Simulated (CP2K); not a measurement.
Consider beta-propiolactone at its PBE geometry (Å).

```xyz
9

O     2.3390    0.1002    0.4114
C     1.1583   -0.0611    0.2524
C    -0.0365    0.7084   -0.3100
C    -0.8323   -0.5464    0.0695
O     0.4085   -1.1851    0.5939
H    -0.2730    1.6223    0.2460
H     0.0417    0.9362   -1.3784
H    -1.5674   -0.4373    0.8741
H    -1.2383   -1.1371   -0.7590
```

Method: CP2K XAS_TDP, all-electron GAPW, PBEh(45%), aug-cc-pVDZ, TDA, no relativity.

Predict the bright core excitations at the C K edge.

Leading lines: C2 283.57 eV, C3 284.52 eV and C4 284.69 eV. The leading line of an atom is its first one with 35 % of the strongest within 2.5 eV of its lowest line over the strength cut. 

The first six lines of each atom with a strength over 0.0015:

```
                       atom  energy (eV)  states  strength, one atom
   C2 (bonded to C and 2 O)       283.57       1              0.0757
                                  288.08       1              0.0029
                                  288.30       1              0.0198
                                  288.89       1              0.0052
                                  289.58       1              0.0059
                                  289.80       1              0.0109
 C3 (bonded to 2 C and 2 H)       283.96       1              0.0041
                                  284.52       1              0.0095
                                  285.08       1              0.0191
                                  285.42       1              0.0170
                                  285.50       1              0.0073
                                  286.26       1              0.0141
C4 (bonded to C, O and 2 H)       284.69       1              0.0537
                                  285.72       1              0.0066
                                  285.87       1              0.0098
                                  286.50       1              0.0158
                                  286.76       1              0.0061
                                  287.46       1              0.0205
```

Lines are vertical, at one geometry, with no vibrational structure. Without a correction of the core level, line positions, and the gaps between valence and Rydberg lines, follow the share of exact exchange. At this level such K lines come out 3 to 6 eV under measured ones. These values hold no scalar relativity, about 0.1 eV for C 1s. Rydberg lines, and the discretised continuum above threshold, depend on the basis and the box.

Cost of the run (CP2K, core-level spectrum, PBEh(45%), all-electron, C3H4O2, 9 atoms, basis aug-cc-pVDZ): 39 s of wall time on 4 threads of Arm Neoverse V1, shared host.

[Banner, clock and machine lines of the logs are left out without a mark of their own.]

[Logs are printed without paths, hosts, clocks, repeated set-up lines and the standing remarks that a program may print on its own settings, such as how far it seeks lower states.]

[Hosts, paths, dates, database ids (printed as entryN), source tags and the programs' standing remarks are cut or masked in the printed files.]
